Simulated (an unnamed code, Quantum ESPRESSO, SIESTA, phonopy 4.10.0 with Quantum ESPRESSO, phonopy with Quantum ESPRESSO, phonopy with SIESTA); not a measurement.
**Li3SF (Pm-3m): converging finite-displacement phonons**

Aim: how the phonons of Li3SF (Pm-3m) from displaced cells move with one setting.

Calculated with Quantum ESPRESSO 7.5; DFT LDA, scalar-relativistic, plane waves, JTH PAW pseudopotentials (first level).

The structure was built from a prototype and need not be the compound's stable phase.

### 1. The structure

The structure is cubic, space group Pm-3m (No. 221). The conventional cell has a = 4.940 Å, b = 4.940 Å, c = 4.940 Å, α = 90.00°, β = 90.00°, γ = 90.00°. Nearest to F lie 12 Li at 3.49 Å. S has 6 Li at 2.47 Å nearest. Nearest to Li lie 2 S at 2.47 Å. Farther neighbours and most contacts between anions are not listed.

### 2. A first look

A cheap run with smearing and empty bands tells whether the crystal has a gap, which sets the smearing width and the k meshes later on.

This step: DFT LDA, scalar-relativistic, plane waves, PAW; PAW set soft_1 (unnamed code).

The input, input.yaml:

```yaml
crystal:
  lattice:
    - [4.94, 0.0, 0.0]
    - [0.0, 4.94, 0.0]
    - [0.0, 0.0, 4.94]
  atoms:
    - { symbol: F, position: [0.0, 0.0, 0.0] }
    - { symbol: S, position: [0.5, 0.5, 0.5] }
    - { symbol: Li, position: [0.5, 0.5, 0.0] }
    - { symbol: Li, position: [0.5, 0.0, 0.5] }
    - { symbol: Li, position: [0.0, 0.5, 0.5] }
kpoints:
  mp_grid: { grid: [4, 4, 4] }
hamiltonian:
  xc: lda
  pseudopotentials: { kind: paw, paw: { folder: soft_1 }, xc_functional: pbe }
scf:
  occupations: { method: gaussian, width: 0.1 }
output:
  forces: true
  stress: true
  eigenvalues: true
```

The run is started by

```
$ dft run input.yaml --threads 2 --pin off --max-ram 5120MiB --backend cpu --events-out ev --progress --plain --runs-dir out
```

Numbers of over 12 decimals in the logs are rounded to 6 here.

Output:

```text
Engine: dft, x86_64-unknown-linux-gnu
Pseudopotentials: kind: paw
Pseudopotential: F, paw, valence charge 7, recommended cutoff 420 eV (normal), soft_1/F.paw
Pseudopotential: S, paw, valence charge 6, recommended cutoff 420 eV (normal), soft_1/S.paw
Pseudopotential: Li, paw, valence charge 3, recommended cutoff 420 eV (normal), soft_1/Li.paw
Functional definition: SPW92
  exchange = slater_x
  correlation = pw_c
Crystal: 5 atoms, lattice volume = 120.554 Å³
Basis set: ecut = 420 eV, 2373 PW (Γ)
Bands: 16, of which v1, the nominal top of the filled ones, is band 11 counted from 1 (10 counted from 0)
Symmetry: 48 space group operations
Space group: Pm-3m (ITA 221), of the structure as read, at distance tolerance 4.9e-5 Å
k-points: 10 of 64
Non-local potential: F, projectors of the file, l = 0: 2, l = 1: 2, l = 2: 1
Non-local potential: S, projectors of the file, l = 0: 2, l = 1: 2, l = 2: 1
[...]
Σ components = -2271.910370   (vs F -2271.910370, Δ=0.00e0)
--- Forces (eV/Å), atoms counted from 1 ---
  atom   1  F     -0.00000000     0.00000000    -0.00000000
  atom   2  S      0.00000000    -0.00000000     0.00000000
  atom   3  Li     0.00000000     0.00000000    -0.00000000
  atom   4  Li     0.00000000    -0.00000000     0.00000000
  atom   5  Li     0.00000000     0.00000000    -0.00000000
  max |Σ_I F_I| component: 3.42e-29 eV/Å
--- Stress (GPa, compression-positive) ---
       -5.714761       0.000000       0.000000
        0.000000      -5.714761       0.000000
        0.000000       0.000000      -5.714761
  P = ⅓ Tr σ = -5.7148 GPa (-57.148 kbar)
--- Band table (eV; the first three rows and the last of 10) ---
  k-point 0: bands = [... 7 lower, -2.7611, -1.7408, -1.7408, -1.7408, 1.2587, 4.8477, 4.8477, 6.5224]
  k-point 1: bands = [... 7 lower, -2.6802, -1.8857, -1.7844, -1.7844, 1.9124, 4.4602, 5.0752, 5.6896]
  k-point 2: bands = [... 7 lower, -2.5859, -2.0050, -1.8409, -1.8409, 3.1248, 3.4901, 5.1041, 5.1041]
  k-point 9: bands = [... 7 lower, -2.4883, -2.0032, -2.0032, -2.0032, 2.9765, 2.9765, 2.9765, 6.9662]
[key lines of the parts left out:]
SCF converged after 9 iterations
Free energy (F): -2271.910370 eV
Fermi energy:    -0.209978 eV
```

The job ended after 0.75 s (2 threads of AMD EPYC 7B13 (Zen 3), shared host; peak memory 0.38 GiB; 1.3 s of CPU time).

Numbers from this step:

| Quantity | Value |
| --- | --- |
| pressure | -5.715 GPa |
| gap on the k-mesh | 2.943 eV |
| volume per atom | 24.11 Å³ |

A gap of 2.9 eV opens on this mesh, so the crystal is taken as an insulator; the start stands at -5.7 GPa.

### 3. Relaxing the cell, Quantum ESPRESSO LDA

A level has its own equilibrium cell, which is sought here; levels that aren't relaxed below take the first one's cell. Plane waves with JTH PAW potentials: the basis doesn't move with the atoms and converges with the cutoff.

This step: DFT LDA, scalar-relativistic, plane waves, JTH PAW pseudopotentials (Quantum ESPRESSO 7.5).

The input, relax.py:

```python
import os
import numpy as np
from ase.io import read, write
from ase.calculators.espresso import Espresso, EspressoProfile
from ase.constraints import FixSymmetry
from ase.optimize import BFGS
from ase.filters import FrechetCellFilter

def calculator(label):
    return Espresso(profile=EspressoProfile(command='mpirun -n 2 pw.x -nk 2', pseudo_dir=os.path.abspath('pseudo')), directory=label,
                    pseudopotentials={'F': 'F.upf', 'S': 'S.upf', 'Li': 'Li.upf'}, kpts=(4, 4, 4),
                    input_data=dict(ecutwfc=68.0, ecutrho=340.0, occupations='smearing', smearing='gaussian', degauss=0.002, conv_thr=1e-10,
                                    mixing_beta=0.7, electron_maxstep=200, tprnfor=True, tstress=True))

atoms = read('POSCAR')
atoms.set_constraint(FixSymmetry(atoms, symprec=1e-3))
atoms.calc = calculator('relax')
opt = BFGS(FrechetCellFilter(atoms), trajectory='relax.traj')
if not opt.run(fmax=0.002, steps=80):
    raise RuntimeError('relaxation not converged')
print('cell', atoms.cell.cellpar().round(4), 'volume per atom', round(atoms.get_volume() / len(atoms), 4))
```

The input, POSCAR:

```
F  S  Li
 1.0000000000000000
     4.9400000000000004    0.0000000000000000    0.0000000000000000
     0.0000000000000000    4.9400000000000004    0.0000000000000000
     0.0000000000000000    0.0000000000000000    4.9400000000000004
 F   S   Li 
   1   1   3
Direct
  0.0000000000000000  0.0000000000000000  0.0000000000000000
  0.5000000000000000  0.5000000000000000  0.5000000000000000
  0.5000000000000000  0.5000000000000000  0.0000000000000000
  0.5000000000000000  0.0000000000000000  0.5000000000000000
  0.0000000000000000  0.5000000000000000  0.5000000000000000
```

The run is started by

```
$ python relax.py
```

Output:

```text
[clock times left out]
Step          Energy          fmax
BFGS:    0    -2270.169347        0.862542
BFGS:    1    -2270.200661        0.850234
BFGS:    2    -2270.638936        0.620002
BFGS:    3    -2270.919414        0.322257
BFGS:    4    -2270.997557        0.056801
BFGS:    5    -2271.000832        0.005666
BFGS:    6    -2271.000719        0.000078
cell [ 4.3945  4.3945  4.3945 90.     90.     90.    ] volume per atom 16.9729
```

Relaxation path:

```tsv
step	energy less that of the first step (eV)	volume (Å³)
1	0.0000	120.55
2	-0.0313	119.67
3	-0.4696	106.13
4	-0.7501	94.13
5	-0.8282	83.49
6	-0.8315	85.00
7	-0.8314	84.86
```

```tsv
conventional cell, symmetrised	before	after	change
a (Å)	4.940	4.394	-11.0 %
b (Å)	4.940	4.394	-11.0 %
c (Å)	4.940	4.394	-11.0 %
volume (Å³/atom)	24.11	16.97	-29.6 %
```

The relaxed structure:

```
CELL_PARAMETERS angstrom
4.39449 0.00000 0.00000
0.00000 4.39449 0.00000
0.00000 0.00000 4.39449
ATOMIC_POSITIONS crystal
F 0.00000 0.00000 0.00000
S 0.50000 0.50000 0.50000
Li 0.50000 0.50000 0.00000
Li 0.50000 0.00000 0.50000
Li 0.00000 0.50000 0.50000
```

Worked out from the results:

- volume per atom: 16.97 Å³

The cutoff is raised for this step, since the stress converges more slowly than the forces and a low one would shrink the cell.

### 4. Displaced cells, Quantum ESPRESSO LDA (own cell)

At the zone centre all cells move alike, so single atoms of the unit cell are moved, by 0.02 Å along the few directions that symmetry leaves unlike. A plane-wave run of another program serves as the yardstick of the series.

The input, forces.py:

```python
import os
import numpy as np
from ase.io import read, write
from ase.calculators.espresso import Espresso, EspressoProfile
from glob import glob

def calculator(label):
    return Espresso(profile=EspressoProfile(command='mpirun -n 2 pw.x -nk 2', pseudo_dir=os.path.abspath('pseudo')), directory=label,
                    pseudopotentials={'F': 'F.upf', 'S': 'S.upf', 'Li': 'Li.upf'}, kpts=(4, 4, 4),
                    input_data=dict(ecutwfc=50.0, ecutrho=250.0, occupations='smearing', smearing='gaussian', degauss=0.002, conv_thr=1e-10,
                                    mixing_beta=0.7, electron_maxstep=200, tprnfor=True, tstress=False))

forces = []
for name in sorted(glob('POSCAR-*')):
    atoms = read(name, format='vasp')
    atoms.calc = calculator(name.replace('POSCAR', 'disp'))
    forces.append(atoms.get_forces())
    print(name, 'energy', round(atoms.get_potential_energy(), 6), 'eV  largest force', round(float(abs(forces[-1]).max()), 5), 'eV/A', flush=True)
np.save('forces.npy', np.array(forces))
```

The input, POSCAR:

```
F  S  Li
 1.0000000000000000
     4.3944886999999984    0.0000000000000000    0.0000000000000000
     0.0000000000000000    4.3944886999999984    0.0000000000000000
     0.0000000000000000    0.0000000000000000    4.3944886999999984
 F   S   Li 
   1   1   3
Direct
  0.0000000000000000  0.0000000000000000  0.0000000000000000
  0.5000000000000000  0.5000000000000000  0.5000000000000000
  0.5000000000000000  0.5000000000000000  0.0000000000000000
  0.5000000000000000  0.0000000000000000  0.5000000000000000
  0.0000000000000000  0.5000000000000000  0.5000000000000000
```

The input, displace.py:

```python
import phonopy
from phonopy.interface.calculator import read_crystal_structure, write_supercells_with_displacements

cell, info = read_crystal_structure('POSCAR', interface_mode='vasp')
ph = phonopy.Phonopy(cell, supercell_matrix=[1, 1, 1], primitive_matrix='P')
ph.generate_displacements(distance=0.02)
write_supercells_with_displacements('vasp', ph.supercell, ph.supercells_with_displacements)
ph.save('phonopy_disp.yaml')
print(len(ph.supercells_with_displacements), 'displaced supercells of', len(ph.supercell), 'atoms')
```

The run is started by

```
$ python displace.py
$ python forces.py
```

Output:

```text
POSCAR-001 energy -2270.947613 eV  largest force 0.01969 eV/A
POSCAR-002 energy -2270.945532 eV  largest force 0.19261 eV/A
POSCAR-003 energy -2270.946521 eV  largest force 0.14219 eV/A
```

Hardware: 2 MPI ranks.

The largest force components lie between 0.020 and 0.19 eV/Å. The forces are taken at 50 Ry, well under the cutoff of the relaxation, so they carry a larger basis error.

### 5. Force constants by phonopy, Quantum ESPRESSO LDA (own cell)

Forces over shifts give the constants, symmetry fills in the rest, and the drift of the forces is removed so that the acoustic modes vanish at Γ.

The input, phonons.py:

```python
import numpy as np
import phonopy

ph = phonopy.load('phonopy_disp.yaml', produce_fc=False, is_nac=False)
f = np.load('forces.npy')
ph.forces = f - f.mean(axis=1, keepdims=True)
ph.produce_force_constants()
ph.symmetrize_force_constants()
ph.run_qpoints([[0, 0, 0]])
print('THz', np.round(ph.qpoints.frequencies[0], 3))
ph.set_irreps([0, 0, 0], degeneracy_tolerance=0.05)
ph.show_irreps()
```

The run is started by

```
$ python phonons.py
```

Output:

```text
THz [-6.673 -6.673 -6.673 -5.539 -5.539 -5.539 -0.    -0.     0.     5.29
  5.29   5.29  20.393 20.393 20.393]

-------------------------------
  Irreducible representations
-------------------------------
q-point: [0. 0. 0.]
Point group: m-3m
Point group at q-point: m-3m

Original rotation matrices:

     1         2         3         4         5         6
 --------  --------  --------  --------  --------  --------
  1  0  0  -1  0  0   0 -1  0   0  1  0  -1  0  0   1  0  0
  0  1  0   0 -1  0   1  0  0  -1  0  0   0 -1  0   0  1  0
  0  0  1   0  0 -1   0  0  1   0  0 -1   0  0  1   0  0 -1

     7         8         9        10        11        12
 --------  --------  --------  --------  --------  --------
  0  1  0   0 -1  0   1  0  0  -1  0  0   0 -1  0   0  1  0
 -1  0  0   1  0  0   0 -1  0   0  1  0  -1  0  0   1  0  0
  0  0  1   0  0 -1   0  0 -1   0  0  1   0  0 -1   0  0  1

    13        14        15        16        17        18
 --------  --------  --------  --------  --------  --------
 -1  0  0   1  0  0   0  1  0   0 -1  0   0  0  1   0  0 -1
  0  1  0   0 -1  0   1  0  0  -1  0  0   1  0  0  -1  0  0
  0  0 -1   0  0  1   0  0 -1   0  0  1   0  1  0   0 -1  0

    19        20        21        22        23        24
 --------  --------  --------  --------  --------  --------
  0  0  1   0  0 -1   0  0  1   0  0 -1   0  0  1   0  0 -1
  0 -1  0   0  1  0  -1  0  0   1  0  0   0  1  0   0 -1  0
  1  0  0  -1  0  0   0 -1  0   0  1  0  -1  0  0   1  0  0

    25        26        27        28        29        30
 --------  --------  --------  --------  --------  --------
  0  0 -1   0  0  1   0  0 -1   0  0  1   0  0 -1   0  0  1
  1  0  0  -1  0  0   0 -1  0   0  1  0  -1  0  0   1  0  0
  0 -1  0   0  1  0  -1  0  0   1  0  0   0  1  0   0 -1  0

    31        32        33        34        35        36
 --------  --------  --------  --------  --------  --------
  0  0 -1   0  0  1   0  1  0   0 -1  0   1  0  0  -1  0  0
[...]
37        38        39        40        41        42
 --------  --------  --------  --------  --------  --------
[...]
43        44        45        46        47        48
 --------  --------  --------  --------  --------  --------
[...]
Transformation matrix:

 1.000  0.000  0.000
 0.000  1.000  0.000
 0.000  0.000  1.000

Rotation matrices after transformation matrix:

     E         i        C4        S4       C4^2       sgh
 --------  --------  --------  --------  --------  --------
[...]
C4        S4       C4^2       sgh       C2        sgd
 --------  --------  --------  --------  --------  --------
[...]
C4^2       sgh       C2        sgd       C3        S6
 --------  --------  --------  --------  --------  --------
[...]
C2        sgd       C3        S6        C4        S4
 --------  --------  --------  --------  --------  --------
[...]
C3        S6        C2        sgd       C3        S6
 --------  --------  --------  --------  --------  --------
[...]
C4        S4        C3        S6        C4        S4
 --------  --------  --------  --------  --------  --------
[...]
0  1  0   0 -1  0   0  0  1   0  0 -1   0  0  1   0  0 -1
  1  0  0  -1  0  0   1  0  0  -1  0  0   0 -1  0   0  1  0

    C3        S6        C2        sgd       C3        S6
 --------  --------  --------  --------  --------  --------
  0 -1  0   0  1  0  -1  0  0   1  0  0   0 -1  0   0  1  0
  0  0  1   0  0 -1   0  0  1   0  0 -1   0  0 -1   0  0  1
 -1  0  0   1  0  0   0  1  0   0 -1  0   1  0  0  -1  0  0

    C2        sgd       C3        S6        C4        S4
 --------  --------  --------  --------  --------  --------
 -1  0  0   1  0  0   0  1  0   0 -1  0   1  0  0  -1  0  0
  0  0 -1   0  0  1   0  0 -1   0  0  1   0  0 -1   0  0  1
  0 -1  0   0  1  0  -1  0  0   1  0  0   0  1  0   0 -1  0

Character table:

  1 (  -6.673): T1u
    ( 3,   0.0) ( 3, 180.0) ( 1,   0.0) ( 1, 180.0) ( 1, 180.0) ( 1,   0.0)
    ( 1,   0.0) ( 1, 180.0) ( 1, 180.0) ( 1,   0.0) ( 1, 180.0) ( 1,   0.0)
    ( 1, 180.0) ( 1,   0.0) ( 1, 180.0) ( 1,   0.0) ( 0,   0.0) ( 0,   0.0)
    ( 1, 180.0) ( 1,   0.0) ( 0,   0.0) ( 0,   0.0) ( 1,   0.0) ( 1, 180.0)
    ( 0,   0.0) ( 0,   0.0) ( 1, 180.0) ( 1,   0.0) ( 0,   0.0) ( 0,   0.0)
    ( 1,   0.0) ( 1, 180.0) ( 0,   0.0) ( 0,   0.0) ( 1,   0.0) ( 1, 180.0)
    ( 0,   0.0) ( 0,   0.0) ( 1, 180.0) ( 1,   0.0) ( 0,   0.0) ( 0,   0.0)
    ( 1, 180.0) ( 1,   0.0) ( 0,   0.0) ( 0,   0.0) ( 1,   0.0) ( 1, 180.0)

  4 (  -5.539): T2u
    ( 3,   0.0) ( 3, 180.0) ( 1, 180.0) ( 1,   0.0) ( 1, 180.0) ( 1,   0.0)
    ( 1, 180.0) ( 1,   0.0) ( 1, 180.0) ( 1,   0.0) ( 1,   0.0) ( 1, 180.0)
    ( 1, 180.0) ( 1,   0.0) ( 1,   0.0) ( 1, 180.0) ( 0,   0.0) ( 0,   0.0)
    ( 1,   0.0) ( 1, 180.0) ( 0,   0.0) ( 0,   0.0) ( 1, 180.0) ( 1,   0.0)
    ( 0,   0.0) ( 0,   0.0) ( 1,   0.0) ( 1, 180.0) ( 0,   0.0) ( 0,   0.0)
    ( 1, 180.0) ( 1,   0.0) ( 0,   0.0) ( 0,   0.0) ( 1, 180.0) ( 1,   0.0)
    ( 0,   0.0) ( 0,   0.0) ( 1,   0.0) ( 1, 180.0) ( 0,   0.0) ( 0,   0.0)
    ( 1,   0.0) ( 1, 180.0) ( 0,   0.0) ( 0,   0.0) ( 1, 180.0) ( 1,   0.0)

  7 (  -0.000): T1u
[...]
10 (   5.290): T1u
[...]
13 (  20.393): T1u
    ( 3,   0.0) ( 3, 180.0) ( 1,   0.0) ( 1, 180.0) ( 1, 180.0) ( 1,   0.0)
    ( 1,   0.0) ( 1, 180.0) ( 1, 180.0) ( 1,   0.0) ( 1, 180.0) ( 1,   0.0)
    ( 1, 180.0) ( 1,   0.0) ( 1, 180.0) ( 1,   0.0) ( 0,   0.0) ( 0,   0.0)
    ( 1, 180.0) ( 1,   0.0) ( 0,   0.0) ( 0,   0.0) ( 1,   0.0) ( 1, 180.0)
    ( 0,   0.0) ( 0,   0.0) ( 1, 180.0) ( 1,   0.0) ( 0,   0.0) ( 0,   0.0)
    ( 1,   0.0) ( 1, 180.0) ( 0,   0.0) ( 0,   0.0) ( 1,   0.0) ( 1, 180.0)
    ( 0,   0.0) ( 0,   0.0) ( 1, 180.0) ( 1,   0.0) ( 0,   0.0) ( 0,   0.0)
    ( 1, 180.0) ( 1,   0.0) ( 0,   0.0) ( 0,   0.0) ( 1,   0.0) ( 1, 180.0)
```

Worked out from the results:

* highest optical zone-centre mode (no LO-TO term): 680.2 cm⁻¹
* lowest optical zone-centre mode: -222.6 cm⁻¹

No LO-TO term; unit eigenvectors of the mass-weighted matrix. The modes at Γ (shares of kinetic energy by element, %) (negative means imaginary):

```tsv
mode	frequency (cm⁻¹)	symmetry	F %	S %	Li %
1	-222.6	T1u	42	0	58
2	-222.6	T1u	42	0	58
3	-222.6	T1u	42	0	58
4	-184.8	T2u	0	0	100
5	-184.8	T2u	0	0	100
6	-184.8	T2u	0	0	100
7	0.0	T1u	26	45	29
8	0.0	T1u	26	45	29
9	0.0	T1u	26	45	29
10	176.4	T1u	31	40	28
11	176.4	T1u	31	40	28
12	176.4	T1u	31	40	28
13	680.2	T1u	0	15	85
14	680.2	T1u	0	15	85
15	680.2	T1u	0	15	85
```

Displacements in mode 2 (-222.6 cm⁻¹), the largest set to 1:
```
F1   0.00 -0.27  0.73
S2   0.00  0.00  0.01
Li3  0.00  0.37 -0.06
Li4  0.00  0.02 -1.00
Li5  0.00  0.37 -1.00
```

Displacements in mode 15 (680.2 cm⁻¹), the largest set to 1:
```
F1   0.00  0.00 -0.01
S2   0.00  0.00 -0.20
Li3  0.00  0.00  1.00
Li4  0.00 -0.01 -0.04
Li5  0.00  0.00 -0.04
```

The lowest optical mode at Γ is imaginary, 223i cm⁻¹.

### 6. Displaced cells, cutoff 600 Ry

The cutoff sets the plane-wave basis or, with atomic orbitals, the real-space grid on which the energy ripples as atoms move; second derivatives magnify both errors, so it is scanned. Strictly confined atomic orbitals (TZP) keep the basis small; forces then carry an error of the basis and a ripple from the real-space grid.

This step: DFT LDA, numerical atomic orbitals (TZP), PseudoDojo norm-conserving pseudopotentials converted to PSML (SIESTA 5.4.2).

The input, forces.py:

```python
import os
import numpy as np
from ase.io import read, write
from ase.units import Rydberg
from ase.calculators.siesta import Siesta
from ase.calculators.siesta.parameters import Species
from glob import glob

def calculator(label):
    return Siesta(label='siesta', directory=label, command='mpirun -n 2 siesta < PREFIX.fdf > PREFIX.out', xc='PW92', basis_set='TZP',
                  energy_shift=0.02 * Rydberg, mesh_cutoff=600 * Rydberg, spin='non-polarized', pseudo_path=os.path.abspath('pseudo'), symlink_pseudos=True,
                  species=[Species(symbol=e, basis_set='TZP', pseudopotential=e + '.psml') for e in ['F', 'S', 'Li']],
                  fdf_arguments={'kgrid.MonkhorstPack': ['4 0 0 0.0', '0 4 0 0.0', '0 0 4 0.0'], 'SCF.DM.Tolerance': 1e-6, 'MaxSCFIterations': 200, 'SCF.MustConverge': True,
                                 'ElectronicTemperature': '0.01 eV', 'SCF.Mixer.Weight': 0.2, 'SCF.Mixer.History': 8, 'Diag.ParallelOverK': True, 'PAO.Polarization.NonPerturbative': True})

forces = []
for name in sorted(glob('POSCAR-*')):
    atoms = read(name, format='vasp')
    atoms.calc = calculator(name.replace('POSCAR', 'disp'))
    forces.append(atoms.get_forces())
    print(name, 'energy', round(atoms.get_potential_energy(), 6), 'eV  largest force', round(float(abs(forces[-1]).max()), 5), 'eV/A', flush=True)
np.save('forces.npy', np.array(forces))
```

POSCAR is that of step 4.

displace.py is that of step 4.

The run is started by

```
$ python displace.py
$ python forces.py
```

Output:

```text
POSCAR-001 energy -1552.749305 eV  largest force 0.0262 eV/A
POSCAR-002 energy -1552.747093 eV  largest force 0.19799 eV/A
POSCAR-003 energy -1552.74827 eV  largest force 0.14545 eV/A
```

Hardware: 2 MPI ranks.

The largest force components lie between 0.026 and 0.20 eV/Å.

(Part 1 of 3 ends here.)

[Host names and launcher messages were left out of these logs when they were recorded.]

[Logs are printed without paths, hosts, clocks, repeated set-up lines and the standing remarks that a program may print on its own settings, such as how far it seeks lower states.]

[Hosts, paths, dates, database ids (printed as entryN), source tags and the programs' standing remarks are cut or masked in the printed files.]
